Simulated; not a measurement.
## I(V) of Hf(0001) / 5.0 Å / 2 layers Mg(0001) / 4.5 Å / Hf(0001)

Wanted: I(V), the biased transmission and the potential profile of Hf(0001) / 5.0 Å / 2 layers Mg(0001) / 4.5 Å / Hf(0001).

Method: plane-wave DFT, PBE, PAW files; density and current solved under bias between two reservoirs (Landauer), atoms on ideal sites; PAW set soft_1.

## Step 1: Set-up

The cell holds 22 atoms: 20 Hf and 2 Mg. Its edges and angles: a = 3.197 Å, b = 3.197 Å, c = 71.646 Å, α = 90.0°, β = 90.0°, γ = 120.0°. It derives from Hf and Mg. Regions: left lead, 10 atoms (10 Hf); right lead, 10 atoms (10 Hf); film, 2 atoms (2 Mg). Vacuum lies along c.

## Step 2: With a voltage probe of 50 meV

The density is solved on a 7×7 mesh with one point along the slab's normal, since vacuum closes the cell; the transmission takes a finer 14×14 mesh, because tunnelling weighs small parts of the zone. The current is taken at 300 K, and the energy step of 0.036 eV resolves that Fermi function; the density is filled with the wider smearing of 0.1 eV, which the coarser mesh needs. The outer part of each lead acts as a reservoir. The middle film gets a voltage probe: a level width of 0.05 eV and a Fermi level of its own, at which no net current enters it.

Input file input.yaml:

```yaml
crystal:
  lattice:
    - [3.1967, 0.0, 0.0]
    - [-1.59835, 2.7684234083, 0.0]
    - [0.0, 0.0, 71.6458932369]
  atoms:
    - { symbol: Hf, position: [0.3333333333, 0.6666666667, 0.0977027389] }
    - { symbol: Hf, position: [0.6666666667, 0.3333333333, 0.132999947] }
    - { symbol: Hf, position: [0.3333333333, 0.6666666667, 0.168297155] }
    - { symbol: Hf, position: [0.6666666667, 0.3333333333, 0.2035943631] }
    - { symbol: Hf, position: [0.3333333333, 0.6666666667, 0.2388915711] }
    - { symbol: Hf, position: [0.6666666667, 0.3333333333, 0.2741887792] }
    - { symbol: Hf, position: [0.3333333333, 0.6666666667, 0.3094859872] }
    - { symbol: Hf, position: [0.6666666667, 0.3333333333, 0.3447831953] }
    - { symbol: Hf, position: [0.3333333333, 0.6666666667, 0.3800804034] }
    - { symbol: Hf, position: [0.6666666667, 0.3333333333, 0.4153776114] }
    - { symbol: Mg, position: [0.3333333333, 0.6666666667, 0.485165282] }
    - { symbol: Mg, position: [0.6666666667, 0.3333333333, 0.521813485] }
    - { symbol: Hf, position: [0.6666666667, 0.3333333333, 0.5846223886] }
    - { symbol: Hf, position: [0.3333333333, 0.6666666667, 0.6199195966] }
    - { symbol: Hf, position: [0.6666666667, 0.3333333333, 0.6552168047] }
    - { symbol: Hf, position: [0.3333333333, 0.6666666667, 0.6905140128] }
    - { symbol: Hf, position: [0.6666666667, 0.3333333333, 0.7258112208] }
    - { symbol: Hf, position: [0.3333333333, 0.6666666667, 0.7611084289] }
    - { symbol: Hf, position: [0.6666666667, 0.3333333333, 0.7964056369] }
    - { symbol: Hf, position: [0.3333333333, 0.6666666667, 0.831702845] }
    - { symbol: Hf, position: [0.6666666667, 0.3333333333, 0.867000053] }
    - { symbol: Hf, position: [0.3333333333, 0.6666666667, 0.9022972611] }
kpoints:
  mp_grid: { grid: [7, 7, 1] }
hamiltonian:
  xc: pbe
  pseudopotentials: { kind: paw, paw: { folder: soft_1 } }
scf:
  occupations: { method: fermi_dirac, width: 0.1 }
  max_iter: 80
output:
  current_voltage:
    leads: [[4, 6], [16, 18]]
    bias: [0.5]
    kmesh: [14, 14]
    de: 0.036
    electrode_ends: [9, 12]
    voltage_probe: { sites: [10, 11], broadening: 0.05 }
  write_potential: true
  write_density: true
  volumetric_format: npy
```

Started as:

```
> dft run input.yaml --threads 4 --pin off --max-ram 15360MiB --backend cpu --events-out ev --progress --plain --runs-dir out
```

Numbers of over 12 decimals in the logs are rounded to 6 here.

Output:

```text
Engine: dft, aarch64-unknown-linux-gnu
Pseudopotentials: kind: paw
Pseudopotential: Hf, paw, valence charge 26, recommended cutoff 420 eV (normal), soft_1/Hf.paw
Pseudopotential: Mg, paw, valence charge 10, recommended cutoff 420 eV (normal), soft_1/Mg.paw
Functional definition: PBE
  parameter kappa = 0.804
  parameter beta = 0.066725
  exchange = pbe_x(kappa = kappa, mu = beta*pi^2/3)
  correlation = pbe_c(beta = beta)
Crystal: 22 atoms, lattice volume = 634.053 Å³
Basis set: ecut = 420 eV, 12587 PW (Γ)
Bands: 324, of which v1, the nominal top of the filled ones, is band 270 counted from 1 (269 counted from 0)
Symmetry: 6 space group operations
Space group: P3m1 (ITA 156), of the structure as read, at distance tolerance 8.6e-5 Å
k-points: 8 of 49 (time reversal used)
Non-local potential: Hf, projectors of the file, l = 0: 3, l = 1: 2, l = 2: 2, l = 3: 3
Non-local potential: Mg, projectors of the file, l = 0: 3, l = 1: 2, l = 2: 1
PAW form: soft (Blöchl's): semilocal exchange-correlation on the pseudo side does not see the compensation charge
PAW one-centre angular grid: Hf, 590 points (default); XC on 64 Gauss nodes
PAW one-centre angular grid: Mg, 110 points (default); XC on 64 Gauss nodes
Initial wavefunctions: pseudopotential atomic-orbital guess
Functional: x = pbe(κ = 0.804, μ = 0.219515), c = pbe(β = 0.066725)
SCF iter   1: F=—  HF=-318296.510202 eV  |F-HF|=—  |Δ(HF+E_count)|=         —  Δρ=3.80e-2  dr2=6.78e2  ethr=3.10e-3  ⟨swp⟩=6.6  Hψ=10113  notcnv=0  defer=47
preconditioner: auto → LDOS  [metal: Δε(μ)=0.030 eV  Ē_g=16.492 eV  σ=0.100 eV  W_gap=0.07  n_scr=246 (ndim 8)  ℏωp=32.4 eV  f_vac=0.201  D(μ)=30.74/eV (n_scr^D=324)  β→1.0]
SCF iter   2: F=—  HF=-318291.154045 eV  |F-HF|=—  |Δ(HF+E_count)|=    5.36e0  Δρ=2.52e-2  dr2=1.98e2  ethr=3.10e-3  ⟨swp⟩=3.9  Hψ=5869  notcnv=0  defer=90
SCF iter   3: F=—  HF=-318288.102745 eV  |F-HF|=—  |Δ(HF+E_count)|=    3.05e0  Δρ=8.10e-3  dr2=6.42e0  ethr=3.10e-3  ⟨swp⟩=3.5  Hψ=5753  notcnv=0  defer=73
SCF iter   4: F=—  HF=-318287.880952 eV  |F-HF|=—  |Δ(HF+E_count)|=   2.22e-1  Δρ=4.85e-3  dr2=5.30e-1  ethr=1.19e-3  ⟨swp⟩=2.8  Hψ=4816  notcnv=0  defer=71
SCF iter   5: F=—  HF=-318287.853672 eV  |F-HF|=—  |Δ(HF+E_count)|=   2.73e-2  Δρ=2.08e-3  dr2=1.42e-1  ethr=9.81e-5  ⟨swp⟩=2.1  Hψ=4457  notcnv=0  defer=71
SCF iter   6: F=—  HF=-318287.823840 eV  |F-HF|=—  |Δ(HF+E_count)|=   2.98e-2  Δρ=5.09e-4  dr2=2.03e-2  ethr=2.63e-5  ⟨swp⟩=2.1  Hψ=4298  notcnv=0  defer=71
SCF iter   7: F=—  HF=-318287.824208 eV  |F-HF|=—  |Δ(HF+E_count)|=   3.69e-4  Δρ=2.22e-4  dr2=2.34e-3  ethr=3.76e-6  ⟨swp⟩=1.9  Hψ=2537  notcnv=0  defer=71
SCF iter   8: F=—  HF=-318287.824296 eV  |F-HF|=—  |Δ(HF+E_count)|=   8.73e-5  Δρ=8.14e-5  dr2=7.89e-4  ethr=4.33e-7  ⟨swp⟩=2.2  Hψ=3830  notcnv=0  defer=71
SCF iter   9: F=—  HF=-318287.824325 eV  |F-HF|=—  |Δ(HF+E_count)|=   2.93e-5  Δρ=4.53e-5  dr2=1.05e-4  ethr=1.46e-7  ⟨swp⟩=2.2  Hψ=3676  notcnv=0  defer=72
SCF iter  10: F=—  HF=-318287.824306 eV  |F-HF|=—  |Δ(HF+E_count)|=   1.85e-5  Δρ=2.33e-5  dr2=3.64e-5  ethr=1.95e-8  ⟨swp⟩=2.1  Hψ=4624  notcnv=0  defer=72
SCF iter  11: F=—  HF=-318287.823944 eV  |F-HF|=—  |Δ(HF+E_count)|=   3.63e-4  Δρ=6.77e-6  dr2=7.69e-7  ethr=6.74e-9  ⟨swp⟩=2.2  Hψ=4300  notcnv=0  defer=72
SCF iter  12: F=—  HF=-318287.823944 eV  |F-HF|=—  |Δ(HF+E_count)|=   1.57e-7  Δρ=2.82e-6  dr2=3.90e-7  ethr=1.85e-11  ⟨swp⟩=28.0  Hψ=16665  notcnv=0
SCF iter  13: F=-318287.823944 eV  HF=-318287.823944 eV  |F-HF|=1.21e-8  |Δ(HF+E_count)|=   2.32e-8  Δρ=1.30e-6  dr2=2.18e-8  ethr=1.85e-11  ⟨swp⟩=4.9  Hψ=8185  notcnv=0
SCF 1 converged in 13 iterations: F = -318287.823944 eV  dr2 = 2.18e-8
  greatest PAW one-centre occupation: 1.000 electrons in one spin orbital (limit 2), on the Mg atom at site 10 (counted from 0), in its partial waves of l = 0
bias +0 V, iteration  1: dr2 1.80e-1 eV, mean Fermi level 12.3361 eV
bias +0 V, iteration  2: dr2 6.15e-3 eV, mean Fermi level 12.3371 eV
bias +0 V, iteration  3: dr2 7.65e-4 eV, mean Fermi level 12.3370 eV
bias +0 V, iteration  4: dr2 4.36e-5 eV, mean Fermi level 12.3374 eV
bias +0 V, iteration  5: dr2 9.64e-6 eV, mean Fermi level 12.3374 eV
bias +0 V, iteration  6: dr2 1.38e-6 eV, mean Fermi level 12.3375 eV
bias +0 V, iteration  7: dr2 2.84e-7 eV, mean Fermi level 12.3376 eV
bias +0 V, iteration  8: dr2 2.15e-8 eV, mean Fermi level 12.3376 eV
transmission: 112 of 1080 steps passed
transmission: 218 of 1080 steps passed
[...]
transmission: 1080 of 1080 steps passed
bias +0.5 V, iteration  1: dr2 4.80e2 eV, mean Fermi level 12.3163 eV
bias +0.5 V, iteration  2: dr2 4.62e1 eV, mean Fermi level 12.3428 eV
bias +0.5 V, iteration  3: dr2 7.25e0 eV, mean Fermi level 12.3437 eV
bias +0.5 V, iteration  4: dr2 3.71e-2 eV, mean Fermi level 12.3460 eV
bias +0.5 V, iteration  5: dr2 5.41e-3 eV, mean Fermi level 12.3463 eV
bias +0.5 V, iteration  6: dr2 9.51e-4 eV, mean Fermi level 12.3462 eV
bias +0.5 V, iteration  7: dr2 1.05e-4 eV, mean Fermi level 12.3464 eV
bias +0.5 V, iteration  8: dr2 2.31e-5 eV, mean Fermi level 12.3463 eV
bias +0.5 V, iteration  9: dr2 3.28e-6 eV, mean Fermi level 12.3463 eV
bias +0.5 V, iteration 10: dr2 5.95e-7 eV, mean Fermi level 12.3463 eV
bias +0.5 V, iteration 11: dr2 5.07e-8 eV, mean Fermi level 12.3463 eV
transmission: 112 of 1080 steps passed
transmission: 218 of 1080 steps passed
[...]
transmission: 1080 of 1080 steps passed
bias +0.5 V, iteration  1: dr2 7.36e-3 eV, mean Fermi level 12.3457 eV
bias +0.5 V, iteration  2: dr2 1.24e-3 eV, mean Fermi level 12.3452 eV
bias +0.5 V, iteration  3: dr2 4.31e-5 eV, mean Fermi level 12.3450 eV
bias +0.5 V, iteration  4: dr2 4.55e-6 eV, mean Fermi level 12.3450 eV
bias +0.5 V, iteration  5: dr2 1.33e-7 eV, mean Fermi level 12.3450 eV
bias +0.5 V, iteration  6: dr2 8.10e-8 eV, mean Fermi level 12.3450 eV
transmission: 112 of 1080 steps passed
transmission: 218 of 1080 steps passed
[...]
transmission: 1080 of 1080 steps passed
bias +0.5 V, iteration  1: dr2 3.04e-3 eV, mean Fermi level 12.3454 eV
bias +0.5 V, iteration  2: dr2 4.31e-4 eV, mean Fermi level 12.3458 eV
bias +0.5 V, iteration  3: dr2 1.58e-5 eV, mean Fermi level 12.3458 eV
bias +0.5 V, iteration  4: dr2 1.49e-6 eV, mean Fermi level 12.3458 eV
bias +0.5 V, iteration  5: dr2 6.64e-8 eV, mean Fermi level 12.3458 eV
transmission: 112 of 1080 steps passed
transmission: 218 of 1080 steps passed
[...]
transmission: 1080 of 1080 steps passed
bias +0.5 V, iteration  1: dr2 3.23e-5 eV, mean Fermi level 12.3458 eV
bias +0.5 V, iteration  2: dr2 1.64e-6 eV, mean Fermi level 12.3458 eV
bias +0.5 V, iteration  3: dr2 5.63e-7 eV, mean Fermi level 12.3458 eV
bias +0.5 V, iteration  4: dr2 2.70e-8 eV, mean Fermi level 12.3458 eV
transmission: 112 of 1080 steps passed
transmission: 218 of 1080 steps passed
[...]
transmission: 1080 of 1080 steps passed
WARN: The output density's exchange-correlation potential varies sharply where the density is thin. Do not read a vacuum level from v_tot or v_xc, or from such a field of the output density. On a cell that repeats whose density bears no net charge and no dipole along the vacuum's axis use v_es (v_loc + v_h of the components); under efield.dipole_correction with no amplitude use v_es + v_field, which holds any externa [...]
SCF converged after 13 iterations
Free energy (F): -318287.823944 eV
Harris-Foulkes:  -318287.823944 eV  (|F-HF|=1.21e-8)
Internal energy: -318287.088243 eV  (E = F + TS)
E sigma→0 (E₀):  -318287.456094 eV
Entropy (-TS):   -0.735701 eV (-33.441 meV/atom)
Fermi energy:    12.342723 eV
--- Per-component energies (eV) ---
  E_band       = -3800.393803
  E_kinetic    = 8305.197670
  E_local      = -812313.811115  (includes V_loc(G=0)·N_el)
  E_nonlocal   = 1546.713360
  E_hartree    = 402528.759002
  E_xc         = -5376.788225
  E_vxc        = -5153.760772  (∫ρ·V_xc dr)
  E_paw        = -154528.090048  (= ΣΔE_a)
  E_vpaw       = -1242.295782  (= ΣTr[D̂ρ^β])
  E_aug_tail   = 0.001323  (compensation charges beyond the density's cutoff)
  E_ewald      = 241550.929790
  E_smearing   = -0.735701  (= −TS)
  E_closure    = -0.000000  (closes the sum)
  Σ components = -318287.823944   (vs F -318287.823944, Δ=0.00e0)
--- Band table (eV; the first three rows and the last of 8) ---
  k-point 0: bands = [... 266 lower, 13.2816, 13.2890, 13.3203, 13.3203, 13.3205, 13.3205, 13.3291, 13.3291, ... 50 higher]
  k-point 1: bands = [... 266 lower, 12.6024, 12.6039, 12.6953, 12.7582, 12.7802, 12.8018, 12.9105, 12.9269, ... 50 higher]
  k-point 2: bands = [... 266 lower, 11.8290, 11.8313, 12.1417, 12.2409, 12.2453, 12.2596, 12.7051, 12.7211, ... 50 higher]
  k-point 7: bands = [... 266 lower, 11.5262, 12.0017, 12.0030, 12.0657, 12.0693, 12.1894, 12.1932, 12.2788, ... 50 higher]
--- Current–voltage curve ---
  leads      : [4, 6] from 7.00 to 29.76 and [16, 18] from 41.89 to 64.65 Å, reservoirs outside 21.48 and 50.16
  electrodes : end at 29.76 and 41.89 Å
  density    : 387 bands, filled at a thermal energy of 1.000e-1 eV; current at 300 K
  bias (V)   current (A)   every other point   every other energy   edges, levels   drop (V)   electrons moved   misfit (meV)   iterations
        +0      0.0000e0            0.0000e0             0.0000e0        0.0000e0     +0.000            0.00e0           74.0   8
      +0.5     1.6939e-6           1.8920e-6            1.6891e-6       2.7192e-8     +0.444           4.00e-3           83.9   26
  At 0 V the conductance is 6.5111e-6 S, 7.3573e13 S/m².
```

Elapsed: 25 min, on 4 threads of Arm Neoverse V1, shared host; peak memory 5.4 GiB.

Reading the cycles: dr2 is the Hartree energy of the density residual (eV), the measure of convergence; HF is the Harris–Foulkes estimate of the energy, which meets the free energy F at convergence.

Numbers from this step:

* free energy: -318287.8239 eV
* energy at zero smearing: -318287.4561 eV
* Fermi energy: 12.34 eV
* conductance at 0 V: 7.36e13 S/m²
* conductance at 0 V per cell: 0.08403 G₀
* current at 0.5 V: 1.69e-6 A
* voltage drop at 0.5 V: 0.4442 V
* cell area: 8.850 Å²
* I/V at the lowest positive bias, per cell: 0.04372 G₀

Cell area 8.850 Å². Table of current through one cell, I by bias:

| bias (V) | current through one cell, I (μA) |
| --- | --- |
| 0.000 | 0 |
| 0.500 | 1.69 |

Curves for up to five of the biases; the window between the two Fermi levels is ±V/2. The transmission per spin, zone mean by energy, zero at the mean Fermi level; read off at these points:

| energy (eV) | 0 V | 0.5 V |
| --- | --- | --- |
| -0.540 | - | 0.0143 |
| -0.504 | - | 0.0145 |
| -0.432 | - | 0.0210 |
| -0.396 | - | 0.0332 |
| -0.324 | - | 0.0273 |
| -0.288 | 0.0904 | 0.0212 |
| -0.216 | 0.0774 | 0.0550 |
| -0.180 | 0.0894 | 0.0221 |
| -0.144 | 0.0822 | 0.0229 |
| -0.072 | 0.0661 | 0.0219 |
| -0.036 | 0.0721 | 0.0272 |
| 0.000 | 0.0707 | 0.0319 |
| 0.036 | 0.0655 | 0.0532 |
| 0.072 | 0.0636 | 0.0591 |
| 0.144 | 0.0487 | 0.0369 |
| 0.180 | 0.0422 | 0.0278 |
| 0.216 | 0.0402 | 0.0210 |
| 0.252 | 0.0448 | 0.00566 |
| 0.288 | 0.0399 | 0.00317 |
| 0.324 | - | 0.00352 |
| 0.396 | - | 0.0129 |
| 0.432 | - | 0.0199 |
| 0.504 | - | 0.0204 |
| 0.540 | - | 0.0460 |

Open channels of the leads at 0 V, zone mean against energy, zero at the Fermi level:

| energy (eV) | channels left | channels right |
| --- | --- | --- |
| -0.288 | 0.429 | 0.429 |
| -0.252 | 0.429 | 0.429 |
| -0.216 | 0.429 | 0.429 |
| -0.180 | 0.735 | 0.735 |
| -0.144 | 0.704 | 0.704 |
| -0.108 | 0.673 | 0.673 |
| -0.072 | 0.673 | 0.673 |
| -0.036 | 0.643 | 0.643 |
| 0.000 | 0.653 | 0.653 |
| 0.036 | 0.592 | 0.592 |
| 0.072 | 0.653 | 0.653 |
| 0.108 | 0.622 | 0.622 |
| 0.144 | 0.745 | 0.745 |
| 0.180 | 0.740 | 0.740 |
| 0.216 | 1.02 | 1.02 |
| 0.252 | 1.02 | 1.02 |
| 0.288 | 0.990 | 0.990 |

Table of Hartree potential energy less that at 0 V, planar mean, 0.5 V by z:

| z (Å) | Hartree potential energy less that at 0 V, planar mean, 0.5 V (eV) |
| --- | --- |
| 0.0 | 0.00366 |
| 2.5 | 0.141 |
| 5.0 | 0.258 |
| 7.5 | 0.259 |
| 10.0 | 0.258 |
| 12.5 | 0.257 |
| 15.0 | 0.255 |
| 17.5 | 0.251 |
| 20.0 | 0.242 |
| 22.5 | 0.234 |
| 25.0 | 0.231 |
| 27.5 | 0.205 |
| 30.0 | 0.234 |
| 32.5 | 0.0426 |
| 35.0 | -0.0610 |
| 37.5 | -0.0597 |
| 40.0 | -0.168 |
| 42.5 | -0.194 |
| 45.0 | -0.200 |
| 47.5 | -0.210 |
| 50.0 | -0.215 |
| 52.5 | -0.221 |
| 55.0 | -0.235 |
| 57.5 | -0.238 |
| 60.0 | -0.241 |
| 62.5 | -0.243 |
| 65.0 | -0.241 |
| 67.5 | -0.217 |
| 70.0 | -0.0866 |

The biased cycles converged, and the potential of a lead differs from one period to the next by at most 84 meV, more than the few hundredths of an eV wanted.

By hand: at 0.5 V the transmission averages 0.0342 per spin between −V/2 and V/2, so I ≈ G0 T V = 7.748×10⁻⁵ S × 0.0342 × 0.5 V = 1.3e-6 A, against 1.7e-6 A from the program's sum. The listed transmission is the coherent part alone; the rest of the current passes by way of the voltage probe.

(Continued in part 2 of 2.)

[Logs are printed without paths, hosts, clocks, repeated set-up lines and the standing remarks that a program may print on its own settings, such as how far it seeks lower states.]

[Hosts, paths, dates, database ids (printed as entryN), source tags and the programs' standing remarks are cut or masked in the printed files.]
